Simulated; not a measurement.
# From PBEsol to G0W0: SnSeS (layered bulk) (P3m1)

Aim: the quasiparticle gap of SnSeS (layered bulk) (P3m1), starting from PBEsol.

Method: PBEsol, then G0W0 on it, plane waves, PAW.

The structure was built from a prototype and need not be the compound's stable phase.

### Step 1. Starting point

Symmetry: P3m1, No. 156, trigonal system. Conventional cell: a = 3.785 Å, b = 3.785 Å, c = 6.150 Å, α = 90.00°, β = 90.00°, γ = 120.00°. Nearest to Sn lie 3 Se at 2.65 Å and 3 S at 2.65 Å. Nearest to S lie 3 Sn at 2.65 Å. Nearest to Se lie 3 Sn at 2.65 Å. It derives from S1Se1Sn1. Farther neighbours and most contacts between anions are not listed.

Coordinates:

```cif
data_structure
_symmetry_space_group_name_H-M 'P 1'
_symmetry_Int_Tables_number 1
_cell_length_a 3.7850
_cell_length_b 3.7850
_cell_length_c 6.1500
_cell_angle_alpha 90.000
_cell_angle_beta 90.000
_cell_angle_gamma 120.000
_cell_volume 76.30
loop_
_atom_site_label
_atom_site_type_symbol
_atom_site_fract_x
_atom_site_fract_y
_atom_site_fract_z
_atom_site_occupancy
Sn1 Sn 0.00000 0.00000 0.50000 1
S2 S 0.33333 0.66667 0.74390 1
Se3 Se 0.66667 0.33333 0.25610 1
```

The start is a generated structure, not a measured one.

The logs state that the PAW files were generated under PBE.

### Step 2. Relaxing the structure

The structure is relaxed first.

This step: DFT, PBEsol-D3(BJ), plane waves, PAW; PAW set soft_1.

input.yaml

```yaml
crystal:
  lattice:
    - [3.785, 0.0, 0.0]
    - [-1.8925, 3.2779061533, 0.0]
    - [0.0, 0.0, 6.150000003]
  atoms:
    - { symbol: Sn, position: [0.0, 0.0, 0.5] }
    - { symbol: S, position: [0.3333333333, 0.6666666667, 0.7439024391] }
    - { symbol: Se, position: [0.6666666667, 0.3333333333, 0.2560975609] }
kpoints:
  mp_grid: { grid: [6, 6, 4] }
hamiltonian:
  xc: pbesol
  dispersion: d3bj
  pseudopotentials: { kind: paw, paw: { folder: soft_1 }, xc_functional: pbe }
scf:
  occupations: { method: fermi_dirac, width: 0.02 }
relax:
  f_tol: 0.01
  max_steps: 100
  cell: {}
```

On the command line:

```
$ dft run input.yaml --threads 2 --pin off --max-ram 92160MiB --backend cuda --events-out ev --progress --plain --runs-dir out --devices 1 --max-vram 13GiB
```

Numbers of over 12 decimals in the logs are rounded to 6 here.

The log of the run:

```text
GPUs: using 1 of 1 available (devices: 1).
Engine: dft, x86_64-unknown-linux-gnu
Pseudopotentials: kind: paw
Pseudopotential: Sn, paw, valence charge 14, recommended cutoff 420 eV (normal), soft_1/Sn.paw
Pseudopotential: S, paw, valence charge 6, recommended cutoff 420 eV (normal), soft_1/S.paw
Pseudopotential: Se, paw, valence charge 16, recommended cutoff 420 eV (normal), soft_1/Se.paw
Functional definition: PBEsol
  exchange = pbesol_x
  correlation = pbesol_c
device memory: the entry about to start is reckoned to put 0.8 GiB on a device that reports 63.0 GiB free (of which the cap on the GPU budget leaves the run 13.0 GiB)
GPU FFT provider: cuFFT
GPU libraries: cuBLAS 13.8.2, cuFFT 12.4.0, cuSOLVER 12.3.4
Crystal: 3 atoms, lattice volume = 76.302 Å³
Basis set: ecut = 420 eV, 1485 PW (Γ), exchange–correlation on 54×54×90 points (8 copies of the dense FFT grid, shifted against one another)
Bands: 22, of which v1, the nominal top of the filled ones, is band 18 counted from 1 (17 counted from 0)
Symmetry: 6 space group operations
Space group: P3m1 (ITA 156), of the structure as read, at distance tolerance 4.2e-5 Å
k-points: 24 of 144 (time reversal used)
Non-local potential: Sn, projectors of the file, l = 0: 2, l = 1: 2, l = 2: 2, l = 3: 1
Non-local potential: S, projectors of the file, l = 0: 2, l = 1: 2, l = 2: 1
Non-local potential: Se, projectors of the file, l = 0: 2, l = 1: 2, l = 2: 3, l = 3: 1
PAW form: soft (Blöchl's): semilocal exchange-correlation on the pseudo side does not see the compensation charge
PAW frozen core: Sn, regenerated for the run's functional, and the local potential with it (the file was generated under x = pbe(κ = 0.804, μ = 0.219515), c = pbe(β = 0.066725))
PAW frozen core: S, regenerated for the run's functional, and the local potential with it (the file was generated under x = pbe(κ = 0.804, μ = 0.219515), c = pbe(β = 0.066725))
PAW frozen core: Se, regenerated for the run's functional, and the local potential with it (the file was generated under x = pbe(κ = 0.804, μ = 0.219515), c = pbe(β = 0.066725))
PAW one-centre angular grid: Sn, 590 points (default); XC on 64 Gauss nodes
PAW one-centre angular grid: S, 110 points (default); XC on 64 Gauss nodes
PAW one-centre angular grid: Se, 590 points (default); XC on 64 Gauss nodes
Initial density: superposition of atomic densities (chi_scale 0.1, normalization cell, long waves kept (reshape's long-wave potential 0.08 eV rms))
Initial wavefunctions: pseudopotential atomic-orbital guess
GPU buffer pool allocated for 32805 grid points (all kernels)
GPU transforms: local potential and band sums: pruned to the plane-wave sphere, on 25×25×45
Functional: x = pbesol(κ = 0.804, μ = 0.123457), c = pbesol(β = 0.046)
SCF iter   1: F=—  HF=-12261.279373 eV  |F-HF|=—  |Δ(HF+E_count)|=         —  Δρ=3.30e-2  dr2=1.59e0  ethr=3.10e-3  ⟨swp⟩=8.2  Hψ=2936  notcnv=0
preconditioner: auto → Resta (q_TF=auto, 2.407 Å⁻¹)  ε∞=2.8  [insulator: Δε(μ)=0.980 eV  Ē_g=15.986 eV  σ=0.020 eV  W_gap=1.00  n_scr=22 (ndim 8)  ℏωp=21.7 eV  f_vac=0.039  D(μ)=0.00/eV (n_scr^D=0)  ε∞_Penn≈2.8]
SCF iter   2: F=—  HF=-12260.909938 eV  |F-HF|=—  |Δ(HF+E_count)|=   3.69e-1  Δρ=1.60e-2  dr2=1.46e-1  ethr=3.10e-3  ⟨swp⟩=2.9  Hψ=886  notcnv=0
SCF iter   3: F=—  HF=-12260.877706 eV  |F-HF|=—  |Δ(HF+E_count)|=   3.22e-2  Δρ=6.69e-3  dr2=2.50e-2  ethr=4.06e-4  ⟨swp⟩=2.8  Hψ=931  notcnv=0
SCF iter   4: F=—  HF=-12260.874087 eV  |F-HF|=—  |Δ(HF+E_count)|=   3.62e-3  Δρ=1.43e-3  dr2=1.77e-3  ethr=6.94e-5  ⟨swp⟩=2.8  Hψ=1047  notcnv=0
SCF iter   5: F=—  HF=-12260.874188 eV  |F-HF|=—  |Δ(HF+E_count)|=   1.01e-4  Δρ=4.28e-4  dr2=1.27e-4  ethr=4.92e-6  ⟨swp⟩=2.0  Hψ=1011  notcnv=0
SCF iter   6: F=—  HF=-12260.874363 eV  |F-HF|=—  |Δ(HF+E_count)|=   1.75e-4  Δρ=1.10e-4  dr2=1.32e-5  ethr=3.54e-7  ⟨swp⟩=2.0  Hψ=693  notcnv=0
SCF iter   7: F=—  HF=-12260.874411 eV  |F-HF|=—  |Δ(HF+E_count)|=   4.77e-5  Δρ=3.02e-5  dr2=9.61e-7  ethr=3.67e-8  ⟨swp⟩=2.0  Hψ=960  notcnv=0
SCF iter   8: F=—  HF=-12260.874412 eV  |F-HF|=—  |Δ(HF+E_count)|=   1.03e-6  Δρ=1.23e-5  dr2=1.39e-7  ethr=2.78e-10  ⟨swp⟩=6.0  Hψ=2216  notcnv=0
SCF iter   9: F=-12260.874412 eV  HF=-12260.874412 eV  |F-HF|=2.43e-8  |Δ(HF+E_count)|=   3.64e-7  Δρ=2.64e-6  dr2=8.76e-9  ethr=2.78e-10  ⟨swp⟩=5.0  Hψ=1780  notcnv=0
SCF 1 converged in 9 iterations: F = -12260.874412 eV  dr2 = 8.76e-9
  greatest PAW one-centre occupation: 1.000 electrons in one spin orbital (limit 2), on the Se atom at site 2 (counted from 0), in its partial waves of l = 2
relax step   1: F+E_penalty+E_count = -12260.87441247 eV  Δ(F+E_penalty+E_count) = +0.000e0 eV  max|allowed force component| = 1.125e0 eV/Å  Δτ_max = 0.0000 Å  P = -2.395 GPa  Ω = 76.302 Å³  (9 SCF iters, dr2 threshold 1.00e-7 eV, accepted)
[...]
relax step   2: F+E_penalty+E_count = -12260.89960907 eV  Δ(F+E_penalty+E_count) = -2.520e-2 eV  max|allowed force component| = 1.361e0 eV/Å  Δτ_max = 0.1951 Å  P = -1.017 GPa  Ω = 69.010 Å³  energy of the carried Pulay correction = +6.373e-4 eV  (8 SCF iters, dr2 threshold 3.00e-7 eV, accepted)
[...]
relax step   3: F+E_penalty+E_count = -12260.99762266 eV  Δ(F+E_penalty+E_count) = -9.801e-2 eV  max|allowed force component| = 1.623e-1 eV/Å  Δτ_max = 0.0577 Å  P = -1.077 GPa  Ω = 70.086 Å³  energy of the carried Pulay correction = +5.392e-4 eV  (7 SCF iters, dr2 threshold 3.00e-7 eV, accepted)
[...]
relax step   4: F+E_penalty+E_count = -12261.00977164 eV  Δ(F+E_penalty+E_count) = -1.215e-2 eV  max|allowed force component| = 8.859e-2 eV/Å  Δτ_max = 0.0512 Å  P = +0.067 GPa  Ω = 67.585 Å³  energy of the carried Pulay correction = +7.694e-4 eV  (6 SCF iters, dr2 threshold 3.00e-7 eV, accepted)
[...]
relax step   5: F+E_penalty+E_count = -12261.01095474 eV  Δ(F+E_penalty+E_count) = -1.183e-3 eV  max|allowed force component| = 2.762e-2 eV/Å  Δτ_max = 0.0043 Å  P = +0.197 GPa  Ω = 67.436 Å³  energy of the carried Pulay correction = +7.833e-4 eV  (5 SCF iters, dr2 threshold 3.00e-7 eV, accepted)
[...]
relax step   6: F+E_penalty+E_count = -12261.01105622 eV  Δ(F+E_penalty+E_count) = -1.015e-4 eV  max|allowed force component| = 4.545e-3 eV/Å  Δτ_max = 0.0017 Å  P = +0.022 GPa  Ω = 67.527 Å³  energy of the carried Pulay correction = +7.748e-4 eV  (3 SCF iters, dr2 threshold 9.80e-8 eV, accepted)
[...]
relax step   7: F+E_penalty+E_count = -12261.01035784 eV  Δ(F+E_penalty+E_count) = +6.984e-4 eV  max|allowed force component| = 4.739e-3 eV/Å  Δτ_max = 0.0000 Å  P = +0.021 GPa  Ω = 67.527 Å³  stress off target by 2.57e-2 GPa  SCF on the basis re-selected at this cell (its energy is not comparable with the rows above)  (6 SCF iters)
basis re-selected at this cell: Δ(F+E_penalty+E_count) = +6.984e-4 eV, ΔP = -0.002 GPa vs the last step (what re-selecting the basis moved, of the pressure what is left beyond the Pulay correction that the steps carried, after the strain that the cell walked since its last selection, with what the two solves' SCF thresholds leave and, on support functions, any second-order correction that the steps lacked; it is no measure of the basis error at this ecutwfc). The dense FFT grid was sized anew with the basis: this SCF ran on 25×25×40 points, the steps before it on 27×27×45, so part of this shift can come from that change (see relax.cell in the input reference). [rest of the remark cut]
SCF converged after 6 iterations
Free energy (F): -12261.010358 eV
Harris-Foulkes:  -12261.010358 eV  (|F-HF|=9.09e-12)
Internal energy: -12261.010358 eV  (E = F + TS)
E sigma→0 (E₀):  -12261.010358 eV
Fermi energy:    8.849394 eV
--- Per-component energies (eV) ---
  E_band       = -464.343308
  E_kinetic    = 386.127374
  E_local      = -4150.244760  (includes V_loc(G=0)·N_el)
  E_nonlocal   = -170.743651
  E_hartree    = 2124.794582
  E_xc         = -297.245224
  E_vxc        = -253.456880  (∫ρ·V_xc dr)
  E_paw        = -6976.681129  (= ΣΔE_a)
  E_vpaw       = -525.614527  (= ΣTr[D̂ρ^β])
  E_aug_tail   = -0.000087  (compensation charges beyond the density's cutoff)
  E_ewald      = -3177.379999
  E_disp       = -0.992705  (pairwise vdW)
  E_core_change = 1.355241  (= ΣΔE_core)
  E_smearing   = -0.000000  (= −TS)
  E_closure    = 0.000000  (closes the sum)
  Σ components = -12261.010358   (vs F -12261.010358, Δ=0.00e0)
--- Forces (eV/Å), atoms counted from 1 ---
  atom   1  Sn    -0.00000000    -0.00000000    -0.00279895
  atom   2  S      0.00000000     0.00000000     0.00473932
  atom   3  Se    -0.00000000    -0.00000000    -0.00194071
  max |Σ_I F_I| component: 3.35e-7 eV/Å
--- Stress (GPa, compression-positive) ---
        0.025662       0.000000       0.000000
        0.000000       0.025662       0.000000
        0.000000       0.000000       0.010864
  P = ⅓ Tr σ = 0.0207 GPa (0.207 kbar)
--- Band table (eV; the first three rows and the last of 24) ---
  k-point 0: bands = [... 14 lower, 7.2408, 8.1043, 8.1043, 8.4651, 9.5365, 11.5070, 13.2837, 13.2837]
  k-point 1: bands = [... 14 lower, 7.2091, 7.2091, 8.1978, 8.1978, 10.5300, 11.5888, 13.0164, 13.0164]
  k-point 2: bands = [... 14 lower, 7.1821, 7.1821, 8.2902, 8.2902, 11.0907, 11.6428, 12.7737, 12.7737]
  k-point 23: bands = [... 14 lower, 3.8084, 4.2334, 8.0049, 8.1728, 11.0991, 12.8685, 12.8957, 14.4929]
--- Relaxed structure (6 steps of the walk, 6 accepted, 1 SCFs on fresh bases) ---
  F+E_penalty+E_count = -12261.01035784 eV   max|allowed force component| = 4.739e-3 eV/Å   (the final SCF, on the basis selected at the relaxed cell)
  cell:  # Å, volume = 67.5266 Å³
    - [3.710015, -2.7750089020059154e-18, 1.3823512960305382e-17]
    - [-1.855007, 3.212967, -6.9117564801526935e-18]
    - [2.2460925957109953e-17, 0, 5.664908]
  atoms:
    - { symbol: Sn, position: [-4.946499237995397e-19, 0, 0.508226] }
    - { symbol: S, position: [0.333333, 0.666667, 0.765555] }
    - { symbol: Se, position: [0.666667, 0.333333, 0.226219] }
```

Wall time 14 s (1 × NVIDIA H100 80GB HBM3 (shared by 6 runs) with 2 threads of AMD EPYC 7R13 (Zen 3), shared host); peak memory 0.99 GiB.

Step by step:

| step | energy less that of the first step (eV) | largest force component (eV/Å) | pressure (GPa) | volume (Å³) |
| --- | --- | --- | --- | --- |
| 1 | 0.0000 | 1.1250 | -2.40 | 76.30 |
| 2 | -0.0252 | 1.3614 | -1.02 | 69.01 |
| 3 | -0.1232 | 0.1623 | -1.08 | 70.09 |
| 4 | -0.1354 | 0.0886 | 0.07 | 67.58 |
| 5 | -0.1365 | 0.0276 | 0.20 | 67.44 |
| 6 | -0.1366 | 0.0045 | 0.02 | 67.53 |
| 7* | -0.1359 | 0.0047 | 0.02 | 67.53 |

Relaxation steps marked * repeat the geometry before them on a plane-wave basis chosen anew for their cell, so energy and pressure can jump there.

Forces are held to the 6 operations that the run works with; a distortion that breaks them can't arise in this run.

| conventional cell, symmetrised | before | after | change |
| --- | --- | --- | --- |
| a (Å) | 3.785 | 3.710 | -2.0 % |
| b (Å) | 3.785 | 3.710 | -2.0 % |
| c (Å) | 6.150 | 5.665 | -7.9 % |
| volume (Å³/atom) | 25.43 | 22.51 | -11.5 % |

The atoms that moved most (Å, as changes of fractional coordinates times the final cell):

| atom | dx | dy | dz | length |
| --- | --- | --- | --- | --- |
| Se3 | 0.000 | 0.000 | -0.169 | 0.169 |
| S2 | 0.000 | 0.000 | 0.123 | 0.123 |
| Sn1 | 0.000 | 0.000 | 0.047 | 0.047 |

Final coordinates:

```xyz
3
Lattice="3.7100 0.0000 0.0000 -1.8550 3.2130 0.0000 0.0000 0.0000 5.6649" Properties=species:S:1:pos:R:3 pbc="T T T"
Sn    0.0000    0.0000    2.8791
S     0.0000    2.1420    4.3368
Se    1.8550    1.0710    1.2815
```

The program's warnings for this run: band table not solved further.

(Part 1 of 3 ends here.)

[Paths, hosts, dates, memory and timing lines, banners, echoed tables and standing remarks are left out of the program output.]

[Logs are printed without paths, hosts, clocks, repeated set-up lines and the standing remarks that a program may print on its own settings, such as how far it seeks lower states.]

[Runs of the session that timed out or met a known fault of the program may be left out.]

[Cells called generated may have been cut or substituted from an entry of the Crystallography Open Database or the Materials Project.]

[Hosts, paths, dates, database ids (printed as entryN), source tags and the programs' standing remarks are cut or masked in the printed files.]

[Where an RPA ε∞ is given, it is that of the G0W0 mesh and is not shown converged in it. Names of k-points follow the symmetry that the program found, which can be lower than the space group named. Band edges on a path are those of the sampled points; other points can move an edge, and change direct to indirect where valleys lie close.]

[Hybrid gaps are those of their k-mesh and are not shown converged in it.]
